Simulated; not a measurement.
**Gap series from Al(100) / 3.5 Å vacuum / Al(100)**

Wanted: the decay constant and apparent barrier from a series of gaps about Al(100) / 3.5 Å vacuum / Al(100).

Calculated with an electronic-structure code; plane-wave DFT, PBE, PAW files; density and current solved under bias between two reservoirs (Landauer), atoms on ideal sites.

### Step 1. The starting structure

The cell holds 24 atoms: 24 Al. Cell: a = 2.862 Å, b = 2.862 Å, c = 62.028 Å, α = 90.0°, β = 90.0°, γ = 90.0°. It derives from Al. Regions: left lead, 12 atoms (12 Al); right lead, 12 atoms (12 Al). Vacuum lies along c.

### Step 2. The sweep at 3.5 Å

The density is solved on a 7×7 mesh with one point along the slab's normal, since vacuum closes the cell; the transmission takes a finer 14×14 mesh, because tunnelling weighs small parts of the zone. The current is taken at 300 K, and the energy step of 0.036 eV resolves that Fermi function; the density is filled with the wider smearing of 0.1 eV, which the coarser mesh needs. The outer part of each lead acts as a reservoir.

input.yaml reads:

```yaml
crystal:
  lattice:
    - [2.862347037, 0.0, 0.0]
    - [0.0, 2.862347037, 0.0]
    - [0.0, 0.0, 62.02767]
  atoms:
    - { symbol: Al, position: [0.0, 0.0, 0.1128528607] }
    - { symbol: Al, position: [0.5, 0.5, 0.1454832174] }
    - { symbol: Al, position: [0.0, 0.0, 0.1781135742] }
    - { symbol: Al, position: [0.5, 0.5, 0.2107439309] }
    - { symbol: Al, position: [0.0, 0.0, 0.2433742876] }
    - { symbol: Al, position: [0.5, 0.5, 0.2760046444] }
    - { symbol: Al, position: [0.0, 0.0, 0.3086350011] }
    - { symbol: Al, position: [0.5, 0.5, 0.3412653579] }
    - { symbol: Al, position: [0.0, 0.0, 0.3738957146] }
    - { symbol: Al, position: [0.5, 0.5, 0.4065260713] }
    - { symbol: Al, position: [0.0, 0.0, 0.4391564281] }
    - { symbol: Al, position: [0.5, 0.5, 0.4717867848] }
    - { symbol: Al, position: [0.5, 0.5, 0.5282132152] }
    - { symbol: Al, position: [0.0, 0.0, 0.5608435719] }
    - { symbol: Al, position: [0.5, 0.5, 0.5934739287] }
    - { symbol: Al, position: [0.0, 0.0, 0.6261042854] }
    - { symbol: Al, position: [0.5, 0.5, 0.6587346421] }
    - { symbol: Al, position: [0.0, 0.0, 0.6913649989] }
    - { symbol: Al, position: [0.5, 0.5, 0.7239953556] }
    - { symbol: Al, position: [0.0, 0.0, 0.7566257124] }
    - { symbol: Al, position: [0.5, 0.5, 0.7892560691] }
    - { symbol: Al, position: [0.0, 0.0, 0.8218864258] }
    - { symbol: Al, position: [0.5, 0.5, 0.8545167826] }
    - { symbol: Al, position: [0.0, 0.0, 0.8871471393] }
kpoints:
  mp_grid: { grid: [7, 7, 1] }
hamiltonian:
  xc: pbe
scf:
  occupations: { method: fermi_dirac, width: 0.1 }
  max_iter: 80
output:
  current_voltage:
    leads: [[5, 7], [17, 19]]
    bias: [0.25, 0.5, 1.0]
    kmesh: [14, 14]
    de: 0.036
    electrode_ends: [11, 12]
  write_potential: true
  write_density: true
  volumetric_format: npy
  elf: true
```

On the command line:

```sh
> dft run input.yaml --threads 8 --pin off --max-ram 14336MiB --backend cpu --events-out ev --progress --plain --runs-dir out
```

Numbers of over 12 decimals in the logs are rounded to 6 here.

Output:

```text
Engine: dft, aarch64-unknown-linux-gnu
Pseudopotentials: kind: paw
Pseudopotential: Al, paw, valence charge 3, recommended cutoff 420 eV (normal), Al.paw
Functional definition: PBE
  parameter kappa = 0.804
  parameter beta = 0.066725
  exchange = pbe_x(kappa = kappa, mu = beta*pi^2/3)
  correlation = pbe_c(beta = beta)
Crystal: 24 atoms, lattice volume = 508.195 Å³
Basis set: ecut = 420 eV, 9939 PW (Γ)
Bands: 60, of which v1, the nominal top of the filled ones, is band 36 counted from 1 (35 counted from 0)
Symmetry: 16 space group operations
Space group: P4/mmm (ITA 123), of the structure as read, at distance tolerance 8.0e-5 Å
k-points: 10 of 49
Non-local potential: Al, projectors of the file, l = 0: 2, l = 1: 2, l = 2: 1
PAW form: soft (Blöchl's): semilocal exchange-correlation on the pseudo side does not see the compensation charge
PAW one-centre angular grid: Al, 110 points (default); XC on 64 Gauss nodes
Initial density: superposition of atomic densities (neutral atoms: chi_scale 0, normalization atom), corrected by the library's trained network
Initial wavefunctions: pseudopotential atomic-orbital guess
Functional: x = pbe(κ = 0.804, μ = 0.219515), c = pbe(β = 0.066725)
SCF iter   1: F=—  HF=-12898.916760 eV  |F-HF|=—  |Δ(HF+E_count)|=         —  Δρ=2.08e-3  dr2=1.91e0  ethr=1.77e-3  ⟨swp⟩=12.9  Hψ=4406  notcnv=0  defer=15
preconditioner: auto → LDOS  [metal: Δε(μ)=0.016 eV  Ē_g=6.813 eV  σ=0.100 eV  W_gap=0.04  n_scr=38 (ndim 8)  ℏωp=14.0 eV  f_vac=0.156  D(μ)=9.48/eV (n_scr^D=36)  β→1.0]
SCF iter   2: F=—  HF=-12898.881199 eV  |F-HF|=—  |Δ(HF+E_count)|=   3.56e-2  Δρ=6.16e-4  dr2=4.15e-3  ethr=1.77e-3  ⟨swp⟩=1.4  Hψ=698  notcnv=0  defer=25
SCF iter   3: F=—  HF=-12898.882764 eV  |F-HF|=—  |Δ(HF+E_count)|=   1.56e-3  Δρ=1.66e-4  dr2=7.09e-4  ethr=5.76e-6  ⟨swp⟩=2.7  Hψ=1083  notcnv=0  defer=34
SCF iter   4: F=—  HF=-12898.882688 eV  |F-HF|=—  |Δ(HF+E_count)|=   7.55e-5  Δρ=5.39e-5  dr2=7.34e-5  ethr=9.85e-7  ⟨swp⟩=2.5  Hψ=850  notcnv=0  defer=34
SCF iter   5: F=—  HF=-12898.882713 eV  |F-HF|=—  |Δ(HF+E_count)|=   2.53e-5  Δρ=1.29e-5  dr2=2.28e-6  ethr=1.02e-7  ⟨swp⟩=2.4  Hψ=913  notcnv=0  defer=31
SCF iter   6: F=—  HF=-12898.882714 eV  |F-HF|=—  |Δ(HF+E_count)|=   2.69e-7  Δρ=3.57e-6  dr2=2.03e-7  ethr=1.39e-10  ⟨swp⟩=38.1  Hψ=4002  notcnv=0
SCF iter   7: F=-12898.882714 eV  HF=-12898.882714 eV  |F-HF|=4.74e-9  |Δ(HF+E_count)|=   6.00e-8  Δρ=1.05e-6  dr2=1.94e-8  ethr=1.39e-10  ⟨swp⟩=5.1  Hψ=1344  notcnv=0
the search or the solves at the SCF's close seem to have found levels that the self-consistency loop had missed (the run counts 1). By its estimate they hold under 1e-12 electrons; where the run keeps them, the occupations were computed again with them
SCF 1 converged in 7 iterations: F = -12898.882714 eV  dr2 = 1.94e-8
  greatest PAW one-centre occupation: 0.477 electrons in one spin orbital (limit 2), on the Al atom at site 23 (counted from 0), in its partial waves of l = 0
bias +0 V, iteration  1: dr2 6.19e-3 eV, mean Fermi level 5.2955 eV
bias +0 V, iteration  2: dr2 1.09e-4 eV, mean Fermi level 5.2923 eV
bias +0 V, iteration  3: dr2 2.05e-5 eV, mean Fermi level 5.2915 eV
bias +0 V, iteration  4: dr2 1.79e-6 eV, mean Fermi level 5.2913 eV
bias +0 V, iteration  5: dr2 4.90e-8 eV, mean Fermi level 5.2912 eV
bias +0.25 V, iteration  1: dr2 1.55e1 eV, mean Fermi level 5.2865 eV
bias +0.25 V, iteration  2: dr2 5.77e-1 eV, mean Fermi level 5.2902 eV
bias +0.25 V, iteration  3: dr2 1.69e-2 eV, mean Fermi level 5.2923 eV
bias +0.25 V, iteration  4: dr2 1.00e-4 eV, mean Fermi level 5.2920 eV
bias +0.25 V, iteration  5: dr2 7.16e-6 eV, mean Fermi level 5.2921 eV
bias +0.25 V, iteration  6: dr2 9.08e-7 eV, mean Fermi level 5.2921 eV
bias +0.25 V, iteration  7: dr2 1.33e-7 eV, mean Fermi level 5.2921 eV
bias +0.25 V, iteration  8: dr2 1.07e-8 eV, mean Fermi level 5.2921 eV
bias +0.5 V, iteration  1: dr2 2.90e-3 eV, mean Fermi level 5.2942 eV
bias +0.5 V, iteration  2: dr2 8.72e-5 eV, mean Fermi level 5.2945 eV
bias +0.5 V, iteration  3: dr2 6.30e-6 eV, mean Fermi level 5.2945 eV
bias +0.5 V, iteration  4: dr2 4.26e-7 eV, mean Fermi level 5.2946 eV
bias +0.5 V, iteration  5: dr2 3.82e-8 eV, mean Fermi level 5.2946 eV
bias +1 V, iteration  1: dr2 2.32e-2 eV, mean Fermi level 5.3000 eV
bias +1 V, iteration  2: dr2 1.31e-3 eV, mean Fermi level 5.2993 eV
bias +1 V, iteration  3: dr2 8.12e-5 eV, mean Fermi level 5.2992 eV
bias +1 V, iteration  4: dr2 3.97e-6 eV, mean Fermi level 5.2992 eV
bias +1 V, iteration  5: dr2 3.68e-7 eV, mean Fermi level 5.2992 eV
bias +1 V, iteration  6: dr2 6.10e-8 eV, mean Fermi level 5.2992 eV
transmission: 113 of 1044 steps passed
transmission: 213 of 1044 steps passed
[...]
transmission: 1044 of 1044 steps passed
WARN: The output density's exchange-correlation potential varies sharply where the density is thin. Do not read a vacuum level from v_tot or v_xc, or from such a field of the output density. On a cell that repeats whose density bears no net charge and no dipole along the vacuum's axis use v_es (v_loc + v_h of the components); under efield.dipole_correction with no amplitude use v_es + v_field, which holds any externa [...]
SCF converged after 7 iterations
Free energy (F): -12898.882714 eV
Harris-Foulkes:  -12898.882714 eV  (|F-HF|=4.74e-9)
Internal energy: -12898.577071 eV  (E = F + TS)
E sigma→0 (E₀):  -12898.729893 eV
Entropy (-TS):   -0.305642 eV (-12.735 meV/atom)
Fermi energy:    5.298435 eV
--- Per-component energies (eV) ---
  E_band       = 71.832959
  E_kinetic    = 534.880850
  E_local      = -19437.569445  (includes V_loc(G=0)·N_el)
  E_nonlocal   = 248.465997
  E_hartree    = 9750.118981
  E_xc         = -947.445479
  E_vxc        = -686.776836  (∫ρ·V_xc dr)
  E_paw        = -11215.514578  (= ΣΔE_a)
  E_vpaw       = -87.399356  (= ΣTr[D̂ρ^β])
  E_aug_tail   = -0.000053  (compensation charges beyond the density's cutoff)
  E_ewald      = 8168.486656
  E_smearing   = -0.305642  (= −TS)
  E_closure    = 0.000000  (closes the sum)
  Σ components = -12898.882714   (vs F -12898.882714, Δ=0.00e0)
--- Band table (eV; the first three rows and the last of 10) ---
  k-point 0: bands = [... 32 lower, 8.5149, 8.9927, 9.3260, 10.0037, 10.2140, 10.5674, 10.5679, 10.7454, ... 20 higher]
  k-point 1: bands = [... 32 lower, 7.1117, 7.1384, 7.2493, 7.3276, 7.6973, 7.7169, 7.7240, 8.1440, ... 20 higher]
  k-point 2: bands = [... 32 lower, 4.0694, 4.5205, 4.5424, 4.6651, 5.1022, 5.1369, 5.7738, 5.8419, ... 20 higher]
  k-point 9: bands = [... 32 lower, 4.4701, 4.5032, 4.7284, 4.7608, 5.0880, 5.1504, 5.1987, 5.2222, ... 20 higher]
--- Current–voltage curve ---
  leads      : [5, 7] from 7.00 to 29.26 and [17, 19] from 32.76 to 55.03 Å, reservoirs outside 21.17 and 40.86
  electrodes : end at 29.26 and 32.76 Å
  density    : 108 bands, filled at a thermal energy of 1.000e-1 eV; current at 300 K
  bias (V)   current (A)   every other point   every other energy   edges, levels   drop (V)   electrons moved   misfit (meV)   iterations
        +0      0.0000e0            0.0000e0             0.0000e0        0.0000e0     +0.000            0.00e0           64.1   5
     +0.25     8.4756e-6           9.7489e-6            8.4741e-6       4.9013e-9     +0.174           3.30e-3           68.4   8
      +0.5     1.6277e-5           1.8841e-5            1.6267e-5       2.3074e-9     +0.355           6.43e-3           72.5   5
        +1     2.9963e-5           3.2267e-5            2.9962e-5       8.3306e-9     +0.719           1.21e-2           82.4   6
  At 0 V the conductance is 3.5044e-5 S, 4.2773e14 S/m².
```

It took 2 min on 8 threads of Arm Neoverse V2, shared host; peak memory 3 GiB.

Reading the cycles: dr2 is the Hartree energy of the density residual (eV), the measure of convergence; HF is the Harris–Foulkes estimate of the energy, which meets the free energy F at convergence.

Numbers from this step:

```yaml
free_energy: -12898.8827 eV
energy_at_zero_smearing: -12898.7299 eV
fermi_energy: 5.298 eV
conductance_at_0_v: 4.28e14 S/m²
conductance_at_0_v_per_cell: 0.4523 G₀
current_at_0p25_v: 8.48e-6 A
voltage_drop_at_0p25_v: 0.1737 V
current_at_0p5_v: 1.63e-5 A
voltage_drop_at_0p5_v: 0.3547 V
current_at_1_v: 3.00e-5 A
voltage_drop_at_1_v: 0.7193 V
cell_area: 8.193 Å²
i_v_at_the_lowest_positive_bias_per_cell: 0.4376 G₀
```

Cell area 8.193 Å². Current through one cell, I against bias:

```csv
bias (V),"current through one cell, I (μA)"
0.000,0
0.250,8.48
0.500,16.3
1.000,30.0
```

Curves for up to five of the biases; the window between the two Fermi levels is ±V/2. The transmission per spin, zone mean by energy, zero at the mean Fermi level; read off at these points:

```csv
energy (eV),0 V,0.25 V,0.5 V,1 V
-0.792,-,-,-,0.315
-0.720,-,-,-,0.338
-0.648,-,-,-,0.351
-0.612,-,-,-,0.374
-0.540,-,-,0.382,0.345
-0.468,-,-,0.389,0.346
-0.396,-,0.413,0.384,0.365
-0.360,-,0.412,0.381,0.373
-0.288,0.459,0.430,0.392,0.370
-0.216,0.467,0.437,0.435,0.385
-0.144,0.446,0.453,0.437,0.396
-0.108,0.454,0.426,0.439,0.359
-0.072,0.478,0.423,0.435,0.366
-0.036,0.476,0.428,0.437,0.388
0.000,0.437,0.432,0.423,0.394
0.036,0.455,0.443,0.424,0.416
0.108,0.461,0.447,0.393,0.422
0.144,0.503,0.454,0.407,0.407
0.216,0.497,0.442,0.424,0.382
0.288,0.429,0.443,0.440,0.391
0.360,-,0.448,0.458,0.391
0.396,-,0.457,0.452,0.394
0.468,-,-,0.452,0.399
0.540,-,-,0.454,0.428
0.612,-,-,-,0.458
0.648,-,-,-,0.439
0.720,-,-,-,0.457
0.792,-,-,-,0.478
```

Open channels of the leads at 0 V, zone mean against energy, zero at the Fermi level:

```csv
energy (eV),channels left,channels right
-0.288,1.62,1.62
-0.252,1.62,1.62
-0.216,1.56,1.56
-0.180,1.56,1.56
-0.144,1.58,1.58
-0.108,1.60,1.60
-0.072,1.66,1.66
-0.036,1.64,1.64
0.000,1.70,1.70
0.036,1.62,1.62
0.072,1.62,1.62
0.108,1.62,1.62
0.144,1.68,1.68
0.180,1.67,1.67
0.216,1.67,1.67
0.252,1.63,1.63
0.288,1.63,1.63
```

Table of Hartree potential energy less that at 0 V, planar mean by z:

```csv
z (Å),0.25 V (eV),0.5 V (eV),1 V (eV)
0.0,-0.00676,-0.0162,-0.0273
2.5,0.0551,0.107,0.220
5.0,0.114,0.225,0.454
7.5,0.127,0.254,0.508
10.0,0.121,0.243,0.485
12.5,0.117,0.235,0.472
15.0,0.109,0.217,0.437
17.5,0.0981,0.197,0.397
20.0,0.0920,0.188,0.376
22.5,0.0897,0.185,0.370
25.0,0.0869,0.179,0.363
27.5,0.0766,0.152,0.298
30.0,0.0592,0.114,0.217
32.5,-0.0794,-0.162,-0.328
35.0,-0.0790,-0.162,-0.334
37.5,-0.0866,-0.174,-0.354
40.0,-0.0787,-0.160,-0.331
42.5,-0.0851,-0.171,-0.348
45.0,-0.0996,-0.199,-0.401
47.5,-0.112,-0.223,-0.446
50.0,-0.118,-0.234,-0.468
52.5,-0.118,-0.233,-0.466
55.0,-0.121,-0.241,-0.479
57.5,-0.113,-0.227,-0.454
60.0,-0.0566,-0.115,-0.227
```

Valence density in the ca plane at fractional y = 0.000, with atoms of Al within 0.2 Å of it. It is the smooth field of the valence electrons, not physical close to the nuclei.

Ten even steps from '0' (0.00 e/Å³) to '9' (0.22 e/Å³), each cell a mean:
```
86556885347875567853368765678633564100000000
87667898679976678987799776779877763100000000
88888899999888888999998888889999852100000000
88998889998889988899998889988999742100000000
88888899999888888899998888888999742100000000
87777899899887778998899877789998863100000000
87666896458976668974579766678755664100000000
86556884336865567843358755578533564200000000
```
Columns run along c (16.0 Å, from fractional 0.71 to 0.97 of the cell), rows up along a (2.9 Å). Atoms in or near the plane, at fractional coordinates: Al at (0.76, 0.00), Al at (0.82, 0.00), Al at (0.89, 0.00).

Electrostatic potential energy in the ca plane at fractional y = 0.000, with atoms of Al within 0.2 Å of it. With pseudopotentials it is smooth inside the atoms' cores, unlike the true potential.

Values in units of 1e0 eV, 5 rows by 16 columns, each cell a mean:
```
 4.6  6.4 -6.9 -8.6  3.9  6.5 -6.4 -8.6  3.1  6.8 -5.6 -8.5  2.2  9.0  9.5  9.5
 5.5  5.5  1.0 -2.3  5.4  5.5  1.5 -2.8  5.3  5.6  2.3 -3.1  6.5  9.2  9.5  9.5
 5.6  5.0  5.1  4.0  5.7  4.9  5.2  3.9  5.8  4.9  5.5  3.9  7.8  9.3  9.5  9.5
 5.3  5.9 -2.7 -7.0  5.1  5.9 -1.9 -7.6  4.8  6.0 -0.9 -8.0  5.3  9.1  9.5  9.5
 4.2  6.5 -6.8 -6.6  3.3  6.7 -6.6 -6.1  2.3  7.0 -6.1 -5.6  1.1  8.9  9.4  9.5
```
Columns run along c (16.0 Å, from fractional 0.71 to 0.97 of the cell; values clipped at the 3rd and 97th percentile), rows up along a (2.9 Å). Atoms in or near the plane, at fractional coordinates: Al at (0.76, 0.00), Al at (0.82, 0.00), Al at (0.89, 0.00).

ELF in the ca plane at fractional y = 0.000, with atoms of Al within 0.2 Å of it. It is the smooth field of the valence electrons, not physical close to the nuclei.

Ten even steps from '0' (0.00) to '9' (0.81), each cell a mean:
```
64334651103643335511126533355212399852000000
75445675236754456753367654566544899641000000
76666777777766667777777666667789997521000000
77777777777777777777777777777789986420000000
77777777777777777777777777777789987420000000
76555676567765556775577655667767998631000000
65334662015654346630146543456311599742000000
64223540212643235412115432344144299852000000
```
Columns run along c (16.0 Å, from fractional 0.71 to 0.97 of the cell), rows up along a (2.9 Å). Atoms in or near the plane, at fractional coordinates: Al at (0.76, 0.00), Al at (0.82, 0.00), Al at (0.89, 0.00).

I/V at 0.25 V is 0.4376 G0 per cell.

By hand: at 1 V the transmission averages 0.386 per spin between −V/2 and V/2, so I ≈ G0 T V = 7.748×10⁻⁵ S × 0.386 × 1 V = 3.0e-5 A, against 3.0e-5 A from the program's sum.

### Step 3. Gap of 4.5 Å, plane to plane

The electrodes are moved to 4.5 Å; the physical settings stay.

The cell differs from the one that the last finished run ended in (c 62.028 → 63.028 Å).

input.yaml reads:

```yaml
crystal:
  lattice:
    - [2.862347037, 0.0, 0.0]
    - [0.0, 2.862347037, 0.0]
    - [0.0, 0.0, 63.02767]
  atoms:
    - { symbol: Al, position: [0.0, 0.0, 0.1110623318] }
    - { symbol: Al, position: [0.5, 0.5, 0.1431749738] }
    - { symbol: Al, position: [0.0, 0.0, 0.1752876157] }
    - { symbol: Al, position: [0.5, 0.5, 0.2074002577] }
    - { symbol: Al, position: [0.0, 0.0, 0.2395128997] }
    - { symbol: Al, position: [0.5, 0.5, 0.2716255416] }
    - { symbol: Al, position: [0.0, 0.0, 0.3037381836] }
    - { symbol: Al, position: [0.5, 0.5, 0.3358508255] }
    - { symbol: Al, position: [0.0, 0.0, 0.3679634675] }
    - { symbol: Al, position: [0.5, 0.5, 0.4000761094] }
    - { symbol: Al, position: [0.0, 0.0, 0.4321887514] }
    - { symbol: Al, position: [0.5, 0.5, 0.4643013933] }
    - { symbol: Al, position: [0.5, 0.5, 0.5356986067] }
    - { symbol: Al, position: [0.0, 0.0, 0.5678112486] }
    - { symbol: Al, position: [0.5, 0.5, 0.5999238906] }
    - { symbol: Al, position: [0.0, 0.0, 0.6320365325] }
    - { symbol: Al, position: [0.5, 0.5, 0.6641491745] }
    - { symbol: Al, position: [0.0, 0.0, 0.6962618164] }
    - { symbol: Al, position: [0.5, 0.5, 0.7283744584] }
    - { symbol: Al, position: [0.0, 0.0, 0.7604871003] }
    - { symbol: Al, position: [0.5, 0.5, 0.7925997423] }
    - { symbol: Al, position: [0.0, 0.0, 0.8247123843] }
    - { symbol: Al, position: [0.5, 0.5, 0.8568250262] }
    - { symbol: Al, position: [0.0, 0.0, 0.8889376682] }
kpoints:
  mp_grid: { grid: [7, 7, 1] }
hamiltonian:
  xc: pbe
scf:
  occupations: { method: fermi_dirac, width: 0.1 }
  max_iter: 80
output:
  current_voltage:
    leads: [[5, 7], [17, 19]]
    bias: [0.25, 0.5, 1.0]
    kmesh: [14, 14]
    de: 0.036
    electrode_ends: [11, 12]
  write_potential: true
  write_density: true
  volumetric_format: npy
```

Output:

```text
[...]
Crystal: 24 atoms, lattice volume = 516.388 Å³
Basis set: ecut = 420 eV, 10119 PW (Γ)
Bands: 60, of which v1, the nominal top of the filled ones, is band 36 counted from 1 (35 counted from 0)
Symmetry: 16 space group operations
[...]
k-points: 10 of 49
[...]
--- Current–voltage curve ---
[...]
electrodes : end at 29.26 and 33.76 Å
  density    : 108 bands, filled at a thermal energy of 1.000e-1 eV; current at 300 K
[...]
+0.25     1.9284e-6           2.2405e-6            1.9282e-6      1.4701e-10     +0.207           3.93e-3           53.9   8
      +0.5     3.9483e-6           4.8365e-6            3.9453e-6      2.2541e-10     +0.427           8.04e-3           56.0   5
[...]
At 0 V the conductance is 8.7660e-6 S, 1.0699e14 S/m².
[key lines of the parts left out:]
SCF converged after 7 iterations
Free energy (F): -12898.668406 eV
Fermi energy:    5.171855 eV
```

It took 2 min on 8 threads; peak memory 3 GiB.

Numbers from this step:

* free energy: -12898.6684 eV
* energy at zero smearing: -12898.5175 eV
* Fermi energy: 5.172 eV
* conductance at 0 V: 1.07e14 S/m²
* conductance at 0 V per cell: 0.1131 G₀
* current at 0.25 V: 1.93e-6 A
* voltage drop at 0.25 V: 0.2074 V
* current at 0.5 V: 3.95e-6 A
* voltage drop at 0.5 V: 0.4266 V
* current at 1 V: 7.09e-6 A
* voltage drop at 1 V: 0.9066 V
* I/V at the lowest positive bias, per cell: 0.09956 G₀

Cell area 8.193 Å². Current through one cell, I against bias:

```csv
bias (V),"current through one cell, I (μA)"
0.000,0
0.250,1.93
0.500,3.95
1.000,7.09
```

I/V at 0.25 V is 0.09956 G0 per cell, against 0.4376 at 3.5 Å.

(Part 1 of 2 ends here.)

[Logs are printed without paths, hosts, clocks, repeated set-up lines and the standing remarks that a program may print on its own settings, such as how far it seeks lower states.]

[Hosts, paths, dates, database ids (printed as entryN), source tags and the programs' standing remarks are cut or masked in the printed files.]
